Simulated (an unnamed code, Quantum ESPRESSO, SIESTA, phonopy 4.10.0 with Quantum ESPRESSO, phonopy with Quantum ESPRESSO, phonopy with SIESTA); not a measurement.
# Sn2C (Fm-3m): modes at Γ in several programs

Is this structure of Sn2C (Fm-3m) stable at the zone centre, and do the programs agree?

Method: DFT LDA, plane waves, GBRV ultrasoft pseudopotentials (first level), in Quantum ESPRESSO 7.5.

The structure was built from a prototype and need not be the compound's stable phase.

### Step 1. The structure

It takes space group Fm-3m (No. 225, cubic). Conventional cell: a = 5.764 Å, b = 5.764 Å, c = 5.764 Å, α = 90.00°, β = 90.00°, γ = 90.00°. Nearest to C lie 8 Sn at 2.50 Å. Nearest to Sn lie 4 C at 2.50 Å. Farther neighbours are not listed.

Structure file:

```cif
data_structure
_symmetry_space_group_name_H-M 'P 1'
_symmetry_Int_Tables_number 1
_cell_length_a 4.0759
_cell_length_b 4.0759
_cell_length_c 4.0759
_cell_angle_alpha 60.000
_cell_angle_beta 60.000
_cell_angle_gamma 60.000
_cell_volume 47.88
loop_
_atom_site_label
_atom_site_type_symbol
_atom_site_fract_x
_atom_site_fract_y
_atom_site_fract_z
_atom_site_occupancy
C1 C 0.00000 0.00000 0.00000 1
Sn2 Sn 0.25000 0.25000 0.25000 1
Sn3 Sn 0.75000 0.75000 0.75000 1
```

### Step 2. A probe with smearing

A cheap run with smearing and empty bands tells whether the crystal has a gap, which sets the smearing width and the k meshes later on.

This step: DFT LDA, scalar-relativistic, plane waves, PAW; PAW set soft_1 (unnamed code).

The input, input.yaml:

```yaml
crystal:
  lattice:
    - [0.0, 2.88213, 2.88213]
    - [2.88213, 0.0, 2.88213]
    - [2.88213, 2.88213, 0.0]
  atoms:
    - { symbol: C, position: [0.0, 0.0, 0.0] }
    - { symbol: Sn, position: [0.25, 0.25, 0.25] }
    - { symbol: Sn, position: [0.75, 0.75, 0.75] }
kpoints:
  mp_grid: { grid: [6, 6, 6] }
hamiltonian:
  xc: lda
  pseudopotentials: { kind: paw, paw: { folder: soft_1 }, xc_functional: pbe }
scf:
  occupations: { method: gaussian, width: 0.1 }
output:
  forces: true
  stress: true
  eigenvalues: true
```

The run is started by

```
dft run input.yaml --threads 4 --pin off --max-ram 9216MiB --backend cpu --events-out ev --progress --plain --runs-dir out
```

Numbers of over 12 decimals in the logs are rounded to 6 here.

Output:

```text
Engine: dft, aarch64-unknown-linux-gnu
Pseudopotentials: kind: paw
Pseudopotential: C, paw, valence charge 4, recommended cutoff 420 eV (normal), soft_1/C.paw
Pseudopotential: Sn, paw, valence charge 14, recommended cutoff 420 eV (normal), soft_1/Sn.paw
Functional definition: SPW92
  exchange = slater_x
  correlation = pw_c
Crystal: 3 atoms, lattice volume = 47.882 Å³
Basis set: ecut = 420 eV, 941 PW (Γ)
Bands: 20, of which v1, the nominal top of the filled ones, is band 16 counted from 1 (15 counted from 0)
Symmetry: 48 space group operations
Space group: Fm-3m (ITA 225), of the structure as read, at distance tolerance 3.6e-5 Å
k-points: 16 of 216
Non-local potential: C, projectors of the file, l = 0: 2, l = 1: 2, l = 2: 1
Non-local potential: Sn, projectors of the file, l = 0: 2, l = 1: 2, l = 2: 2, l = 3: 1
PAW form: soft (Blöchl's): semilocal exchange-correlation on the pseudo side does not see the compensation charge
[...]
E_core_change = 0.912614  (= ΣΔE_core)
  E_smearing   = -0.004984  (= −TS)
  E_closure    = -0.000000  (closes the sum)
  Σ components = -11997.241800   (vs F -11997.241800, Δ=0.00e0)
--- Forces (eV/Å), atoms counted from 1 ---
  atom   1  C     -0.00000000     0.00000000    -0.00000000
  atom   2  Sn     0.00000000    -0.00000000    -0.00000000
  atom   3  Sn     0.00000000    -0.00000000     0.00000000
  max |Σ_I F_I| component: 9.25e-17 eV/Å
--- Stress (GPa, compression-positive) ---
       26.483800       0.000000       0.000000
        0.000000      26.483800       0.000000
        0.000000       0.000000      26.483800
  P = ⅓ Tr σ = 26.4838 GPa (264.838 kbar)
--- Band table (eV; the first three rows and the last of 16) ---
  k-point 0: bands = [... 12 lower, 12.3020, 12.3020, 12.3020, 13.8992, 13.8992, 13.8992, 14.8519, 20.1227]
  k-point 1: bands = [... 12 lower, 11.0822, 11.7750, 11.7750, 14.0907, 14.6268, 14.6268, 17.2990, 19.2754]
  k-point 2: bands = [... 12 lower, 10.2367, 11.2388, 11.2388, 15.1316, 15.1316, 15.9125, 17.2356, 19.4204]
  k-point 15: bands = [... 12 lower, 6.6663, 8.1768, 12.8672, 13.6530, 16.2708, 16.7721, 19.1319, 20.4824]
[key lines of the parts left out:]
SCF converged after 6 iterations
Free energy (F): -11997.241800 eV
Fermi energy:    14.892100 eV
```

The job ended after 0.35 s (4 threads of Arm Neoverse V2, shared host; peak memory 0.28 GiB).

Worked out from the results:

| Property | Result |
| --- | --- |
| pressure | 26.48 GPa |
| volume per atom | 15.96 Å³ |
| gap on the k-mesh | 0 eV |

No gap opens on this mesh, so smearing is kept; the start stands at 26 GPa.

### Step 3. The level's own cell, Quantum ESPRESSO LDA

A level has its own equilibrium cell, which is sought here; levels that aren't relaxed below take the first one's cell. Plane waves with GBRV ultrasoft potentials: the basis doesn't move with the atoms and converges with the cutoff.

This step: DFT LDA, plane waves, GBRV ultrasoft pseudopotentials (Quantum ESPRESSO 7.5).

The input, relax.py:

```python
import os
import numpy as np
from ase.io import read, write
from ase.calculators.espresso import Espresso, EspressoProfile
from ase.constraints import FixSymmetry
from ase.optimize import BFGS
from ase.filters import FrechetCellFilter

def calculator(label):
    return Espresso(profile=EspressoProfile(command='mpirun -n 4 pw.x -nk 4', pseudo_dir=os.path.abspath('pseudo')), directory=label,
                    pseudopotentials={'C': 'C.upf', 'Sn': 'Sn.upf'}, kpts=(12, 12, 12),
                    input_data=dict(ecutwfc=61.0, ecutrho=366.0, occupations='smearing', smearing='fd', degauss=0.00735, conv_thr=1e-10,
                                    mixing_beta=0.7, electron_maxstep=200, tprnfor=True, tstress=True))

atoms = read('POSCAR')
atoms.set_constraint(FixSymmetry(atoms, symprec=1e-3))
atoms.calc = calculator('relax')
opt = BFGS(FrechetCellFilter(atoms), trajectory='relax.traj')
if not opt.run(fmax=0.002, steps=80):
    raise RuntimeError('relaxation not converged')
print('cell', atoms.cell.cellpar().round(4), 'volume per atom', round(atoms.get_volume() / len(atoms), 4))
```

The input, POSCAR:

```
C  Sn
 1.0000000000000000
     0.0000000000000000    2.8821300000000001    2.8821300000000001
     2.8821300000000001    0.0000000000000000    2.8821300000000001
     2.8821300000000001    2.8821300000000001    0.0000000000000000
 C   Sn 
   1   2
Direct
  0.0000000000000000  0.0000000000000000 -0.0000000000000000
  0.2500000000000000  0.2500000000000000  0.2500000000000000
  0.7500000000000000  0.7500000000000000  0.7500000000000000
```

The run is started by

```
python relax.py
```

Output:

```text
[clock times left out]
Step          Energy          fmax
BFGS:    0    -4475.823672        2.686744
BFGS:    1    -4476.101565        2.118698
BFGS:    2    -4476.623567        0.378472
BFGS:    3    -4476.645506        0.069481
BFGS:    4    -4476.646708        0.004965
BFGS:    5    -4476.646720        0.000164
cell [ 4.3864  4.3864  4.3864 60.     60.     60.    ] volume per atom 19.8924
```

Relaxation path:

```csv
step,energy less that of the first step (eV),volume (Å³)
1,0.0000,47.88
2,-0.2779,49.76
3,-0.7999,57.41
4,-0.8218,59.23
5,-0.8230,59.65
6,-0.8230,59.68
```

```csv
"conventional cell, symmetrised",before,after,change
a (Å),5.764,6.203,+7.6 %
b (Å),5.764,6.203,+7.6 %
c (Å),5.764,6.203,+7.6 %
volume (Å³/atom),15.96,19.89,+24.6 %
```

The relaxed structure:

```cif
data_structure
_symmetry_space_group_name_H-M 'P 1'
_symmetry_Int_Tables_number 1
_cell_length_a 4.3864
_cell_length_b 4.3864
_cell_length_c 4.3864
_cell_angle_alpha 60.000
_cell_angle_beta 60.000
_cell_angle_gamma 60.000
_cell_volume 59.68
loop_
_atom_site_label
_atom_site_type_symbol
_atom_site_fract_x
_atom_site_fract_y
_atom_site_fract_z
_atom_site_occupancy
C1 C 0.00000 0.00000 0.00000 1
Sn2 Sn 0.25000 0.25000 0.25000 1
Sn3 Sn 0.75000 0.75000 0.75000 1
```

Worked out from the results:

```
volume per atom : 19.89 Å³
```

The cutoff is raised for this step, since the stress converges more slowly than the forces and a low one would shrink the cell.

### Step 4. Forces on displaced atoms, Quantum ESPRESSO LDA (own cell)

At the zone centre all cells move alike, so single atoms of the unit cell are moved, by 0.02 Å along the few directions that symmetry leaves unlike.

The input, forces.py:

```python
import os
import numpy as np
from ase.io import read, write
from ase.calculators.espresso import Espresso, EspressoProfile
from glob import glob

def calculator(label):
    return Espresso(profile=EspressoProfile(command='mpirun -n 4 pw.x -nk 4', pseudo_dir=os.path.abspath('pseudo')), directory=label,
                    pseudopotentials={'C': 'C.upf', 'Sn': 'Sn.upf'}, kpts=(12, 12, 12),
                    input_data=dict(ecutwfc=45.0, ecutrho=270.0, occupations='smearing', smearing='fd', degauss=0.00735, conv_thr=1e-10,
                                    mixing_beta=0.7, electron_maxstep=200, tprnfor=True, tstress=False))

forces = []
for name in sorted(glob('POSCAR-*')):
    atoms = read(name, format='vasp')
    atoms.calc = calculator(name.replace('POSCAR', 'disp'))
    forces.append(atoms.get_forces())
    print(name, 'energy', round(atoms.get_potential_energy(), 6), 'eV  largest force', round(float(abs(forces[-1]).max()), 5), 'eV/A', flush=True)
np.save('forces.npy', np.array(forces))
```

The input, POSCAR:

```
C  Sn
 1.0000000000000000
     0.0000000000000000    3.1016499999999998    3.1016500000000007
     3.1016500000000011    0.0000000000000000    3.1016499999999994
     3.1016500000000011    3.1016499999999989    0.0000000000000000
 C   Sn 
   1   2
Direct
  0.0000000000000000  0.0000000000000000  0.0000000000000000
  0.2500000000000000  0.2500000000000000  0.2500000000000000
  0.7500000000000000  0.7499999999999999  0.7500000000000001
```

The input, displace.py:

```python
import phonopy
from phonopy.interface.calculator import read_crystal_structure, write_supercells_with_displacements

cell, info = read_crystal_structure('POSCAR', interface_mode='vasp')
ph = phonopy.Phonopy(cell, supercell_matrix=[1, 1, 1], primitive_matrix='P')
ph.generate_displacements(distance=0.02)
write_supercells_with_displacements('vasp', ph.supercell, ph.supercells_with_displacements)
ph.save('phonopy_disp.yaml')
print(len(ph.supercells_with_displacements), 'displaced supercells of', len(ph.supercell), 'atoms')
```

The run is started by

```
python displace.py
python forces.py
```

Output:

```text
POSCAR-001 energy -4476.406955 eV  largest force 0.00528 eV/A
POSCAR-002 energy -4476.406194 eV  largest force 0.04755 eV/A
```

The largest force components lie between 0.0053 and 0.048 eV/Å. The forces are taken at 45 Ry, well under the cutoff of the relaxation, so they carry a larger basis error.

### Step 5. Force constants by phonopy, Quantum ESPRESSO LDA (own cell)

Forces over shifts give the constants, symmetry fills in the rest, and the drift of the forces is removed so that the acoustic modes vanish at Γ.

The input, phonons.py:

```python
import numpy as np
import phonopy

ph = phonopy.load('phonopy_disp.yaml', produce_fc=False, is_nac=False)
f = np.load('forces.npy')
ph.forces = f - f.mean(axis=1, keepdims=True)
ph.produce_force_constants()
ph.symmetrize_force_constants()
ph.run_qpoints([[0, 0, 0]])
print('THz', np.round(ph.qpoints.frequencies[0], 3))
ph.set_irreps([0, 0, 0], degeneracy_tolerance=0.05)
ph.show_irreps()
```

The run is started by

```
python phonons.py
```

Output:

```text
THz [-2.82  -2.82  -2.82  -0.     0.     0.     3.669  3.669  3.669]

-------------------------------
  Irreducible representations
-------------------------------
q-point: [0. 0. 0.]
Point group: m-3m
Point group at q-point: m-3m

Original rotation matrices:

     1         2         3         4         5         6
 --------  --------  --------  --------  --------  --------
  1  0  0  -1  0  0   1  1  1  -1 -1 -1   0  1  0   0 -1  0
  0  1  0   0 -1  0   0  0 -1   0  0  1   1  0  0  -1  0  0
  0  0  1   0  0 -1  -1  0  0   1  0  0  -1 -1 -1   1  1  1

     7         8         9        10        11        12
 --------  --------  --------  --------  --------  --------
  0  0 -1   0  0  1  -1 -1 -1   1  1  1   0 -1  0   0  1  0
  1  1  1  -1 -1 -1   0  0  1   0  0 -1  -1  0  0   1  0  0
  0 -1  0   0  1  0   0  1  0   0 -1  0   0  0 -1   0  0  1

    13        14        15        16        17        18
 --------  --------  --------  --------  --------  --------
  0  0  1   0  0 -1  -1  0  0   1  0  0   0  0  1   0  0 -1
 -1 -1 -1   1  1  1   0 -1  0   0  1  0   1  0  0  -1  0  0
  1  0  0  -1  0  0   1  1  1  -1 -1 -1   0  1  0   0 -1  0

    19        20        21        22        23        24
 --------  --------  --------  --------  --------  --------
 -1  0  0   1  0  0  -1 -1 -1   1  1  1   0 -1  0   0  1  0
  1  1  1  -1 -1 -1   0  1  0   0 -1  0   0  0 -1   0  0  1
  0  0 -1   0  0  1   1  0  0  -1  0  0   1  1  1  -1 -1 -1

    25        26        27        28        29        30
 --------  --------  --------  --------  --------  --------
  0  1  0   0 -1  0   0  0 -1   0  0  1   1  0  0  -1  0  0
 -1 -1 -1   1  1  1   0 -1  0   0  1  0   0  0  1   0  0 -1
  0  0  1   0  0 -1  -1  0  0   1  0  0  -1 -1 -1   1  1  1

    31        32        33        34        35        36
 --------  --------  --------  --------  --------  --------
  1  1  1  -1 -1 -1   0  1  0   0 -1  0   0  0 -1   0  0  1
[...]
37        38        39        40        41        42
 --------  --------  --------  --------  --------  --------
[...]
43        44        45        46        47        48
 --------  --------  --------  --------  --------  --------
[...]
Transformation matrix:

 0.000  0.500  0.500
 0.500  0.000  0.500
 0.500  0.500  0.000

Rotation matrices after transformation matrix:

     E         i        C4        S4       C4^2       sgh
 --------  --------  --------  --------  --------  --------
[...]
C4        S4       C4^2       sgh       C2        sgd
 --------  --------  --------  --------  --------  --------
[...]
C4^2       sgh       C2        sgd       C3        S6
 --------  --------  --------  --------  --------  --------
[...]
C2        sgd       C3        S6        C4        S4
 --------  --------  --------  --------  --------  --------
[...]
C3        S6        C2        sgd       C3        S6
 --------  --------  --------  --------  --------  --------
[...]
C4        S4        C3        S6        C4        S4
 --------  --------  --------  --------  --------  --------
[...]
0  1  0   0 -1  0   0  0  1   0  0 -1   0  0  1   0  0 -1
  1  0  0  -1  0  0   1  0  0  -1  0  0   0 -1  0   0  1  0

    C3        S6        C2        sgd       C3        S6
 --------  --------  --------  --------  --------  --------
  0 -1  0   0  1  0  -1  0  0   1  0  0   0 -1  0   0  1  0
  0  0  1   0  0 -1   0  0  1   0  0 -1   0  0 -1   0  0  1
 -1  0  0   1  0  0   0  1  0   0 -1  0   1  0  0  -1  0  0

    C2        sgd       C3        S6        C4        S4
 --------  --------  --------  --------  --------  --------
 -1  0  0   1  0  0   0  1  0   0 -1  0   1  0  0  -1  0  0
  0  0 -1   0  0  1   0  0 -1   0  0  1   0  0 -1   0  0  1
  0 -1  0   0  1  0  -1  0  0   1  0  0   0  1  0   0 -1  0

Character table:

  1 (  -2.820): T1u
    ( 3,   0.0) ( 3, 180.0) ( 1,   0.0) ( 1, 180.0) ( 1, 180.0) ( 1,   0.0)
    ( 1,   0.0) ( 1, 180.0) ( 1, 180.0) ( 1,   0.0) ( 1, 180.0) ( 1,   0.0)
    ( 1, 180.0) ( 1,   0.0) ( 1, 180.0) ( 1,   0.0) ( 0,   0.0) ( 0,   0.0)
    ( 1, 180.0) ( 1,   0.0) ( 0,   0.0) ( 0,   0.0) ( 1,   0.0) ( 1, 180.0)
    ( 0,   0.0) ( 0,   0.0) ( 1, 180.0) ( 1,   0.0) ( 0,   0.0) ( 0,   0.0)
    ( 1,   0.0) ( 1, 180.0) ( 0,   0.0) ( 0,   0.0) ( 1,   0.0) ( 1, 180.0)
    ( 0,   0.0) ( 0,   0.0) ( 1, 180.0) ( 1,   0.0) ( 0,   0.0) ( 0,   0.0)
    ( 1, 180.0) ( 1,   0.0) ( 0,   0.0) ( 0,   0.0) ( 1,   0.0) ( 1, 180.0)

  4 (  -0.000): T1u
    ( 3,   0.0) ( 3, 180.0) ( 1,   0.0) ( 1, 180.0) ( 1, 180.0) ( 1,   0.0)
    ( 1,   0.0) ( 1, 180.0) ( 1, 180.0) ( 1,   0.0) ( 1, 180.0) ( 1,   0.0)
    ( 1, 180.0) ( 1,   0.0) ( 1, 180.0) ( 1,   0.0) ( 0,   0.0) ( 0,   0.0)
    ( 1, 180.0) ( 1,   0.0) ( 0,   0.0) ( 0,   0.0) ( 1,   0.0) ( 1, 180.0)
    ( 0,   0.0) ( 0,   0.0) ( 1, 180.0) ( 1,   0.0) ( 0,   0.0) ( 0,   0.0)
    ( 1,   0.0) ( 1, 180.0) ( 0,   0.0) ( 0,   0.0) ( 1,   0.0) ( 1, 180.0)
    ( 0,   0.0) ( 0,   0.0) ( 1, 180.0) ( 1,   0.0) ( 0,   0.0) ( 0,   0.0)
    ( 1, 180.0) ( 1,   0.0) ( 0,   0.0) ( 0,   0.0) ( 1,   0.0) ( 1, 180.0)

  7 (   3.669): T2g
    ( 3,   0.0) ( 3,   0.0) ( 1, 180.0) ( 1, 180.0) ( 1, 180.0) ( 1, 180.0)
    ( 1, 180.0) ( 1, 180.0) ( 1, 180.0) ( 1, 180.0) ( 1,   0.0) ( 1,   0.0)
    ( 1, 180.0) ( 1, 180.0) ( 1,   0.0) ( 1,   0.0) ( 0,   0.0) ( 0,   0.0)
    ( 1,   0.0) ( 1,   0.0) ( 0,   0.0) ( 0,   0.0) ( 1, 180.0) ( 1, 180.0)
    ( 0,   0.0) ( 0,   0.0) ( 1,   0.0) ( 1,   0.0) ( 0,   0.0) ( 0,   0.0)
    ( 1, 180.0) ( 1, 180.0) ( 0,   0.0) ( 0,   0.0) ( 1, 180.0) ( 1, 180.0)
    ( 0,   0.0) ( 0,   0.0) ( 1,   0.0) ( 1,   0.0) ( 0,   0.0) ( 0,   0.0)
    ( 1,   0.0) ( 1,   0.0) ( 0,   0.0) ( 0,   0.0) ( 1, 180.0) ( 1, 180.0)
```

Numbers from this step:

| Item | Value |
| --- | --- |
| highest optical zone-centre mode (no LO-TO term) | 122.4 cm⁻¹ |
| lowest optical zone-centre mode | -94.07 cm⁻¹ |

No LO-TO term; unit eigenvectors of the mass-weighted matrix. Modes at Γ, with each element's share of the kinetic energy (negative means imaginary):

```
mode  frequency (cm⁻¹)  symmetry  C %  Sn %
   1             -94.1       T1u   95     5
   2             -94.1       T1u   95     5
   3             -94.1       T1u   95     5
   4               0.0       T1u    5    95
   5               0.0       T1u    5    95
   6               0.0       T1u    5    95
   7             122.4       T2g    0   100
   8             122.4       T2g    0   100
   9             122.4       T2g    0   100
```

Displacements in mode 1 (-94.1 cm⁻¹), the largest set to 1:
```
C1   0.00 -0.05  1.00
Sn2  0.00  0.00 -0.05
Sn3  0.00  0.00 -0.05
```

Displacements in mode 9 (122.4 cm⁻¹), the largest set to 1:
```
C1   0.00  0.00  0.00
Sn2  0.00  0.00  1.00
Sn3  0.00  0.00 -1.00
```

The lowest optical mode at Γ is imaginary, 94i cm⁻¹.

### Step 6. Displaced cells, SIESTA LDA TZP

Strictly confined atomic orbitals (TZP) keep the basis small; forces then carry an error of the basis and a ripple from the real-space grid.

This step: DFT LDA, numerical atomic orbitals (TZP), PseudoDojo norm-conserving pseudopotentials converted to PSML (SIESTA 5.4.2).

The input, forces.py:

```python
import os
import numpy as np
from ase.io import read, write
from ase.units import Rydberg
from ase.calculators.siesta import Siesta
from ase.calculators.siesta.parameters import Species
from glob import glob

def calculator(label):
    return Siesta(label='siesta', directory=label, command='mpirun -n 4 siesta < PREFIX.fdf > PREFIX.out', xc='PW92', basis_set='TZP',
                  energy_shift=0.01 * Rydberg, mesh_cutoff=800 * Rydberg, spin='non-polarized', pseudo_path=os.path.abspath('pseudo'), symlink_pseudos=True,
                  species=[Species(symbol=e, basis_set='TZP', pseudopotential=e + '.psml') for e in ['C', 'Sn']],
                  fdf_arguments={'kgrid.MonkhorstPack': ['12 0 0 0.0', '0 12 0 0.0', '0 0 12 0.0'], 'SCF.DM.Tolerance': 1e-6, 'MaxSCFIterations': 200, 'SCF.MustConverge': True,
                                 'ElectronicTemperature': '0.1 eV', 'SCF.Mixer.Weight': 0.2, 'SCF.Mixer.History': 8, 'Diag.ParallelOverK': True,
                                 'Grid.CellSampling': ['0.5 0.5 0.0', '0.5 0.0 0.5', '0.0 0.5 0.5']})

forces = []
for name in sorted(glob('POSCAR-*')):
    atoms = read(name, format='vasp')
    atoms.calc = calculator(name.replace('POSCAR', 'disp'))
    forces.append(atoms.get_forces())
    print(name, 'energy', round(atoms.get_potential_energy(), 6), 'eV  largest force', round(float(abs(forces[-1]).max()), 5), 'eV/A', flush=True)
np.save('forces.npy', np.array(forces))
```

POSCAR is that of step 4.

displace.py is that of step 4.

The run is started by

```
python displace.py
python forces.py
```

Output:

```text
POSCAR-001 energy -4434.709576 eV  largest force 0.00102 eV/A
POSCAR-002 energy -4434.708774 eV  largest force 0.05268 eV/A
```

Numbers from this step:

```
net force left over, by displaced cell : 0.00119, 4.00e-5 eV/Å
```

The largest force components lie between 0.0010 and 0.053 eV/Å; forces this small want a tight SCF. The forces don't sum to zero: up to 0.0012 eV/Å is left over, a ripple of the grid that the frequencies inherit.

[end of part 1 of 2]

[Host names and launcher messages were left out of these logs when they were recorded.]

[Logs are printed without paths, hosts, clocks, repeated set-up lines and the standing remarks that a program may print on its own settings, such as how far it seeks lower states.]

[Hosts, paths, dates, database ids (printed as entryN), source tags and the programs' standing remarks are cut or masked in the printed files.]
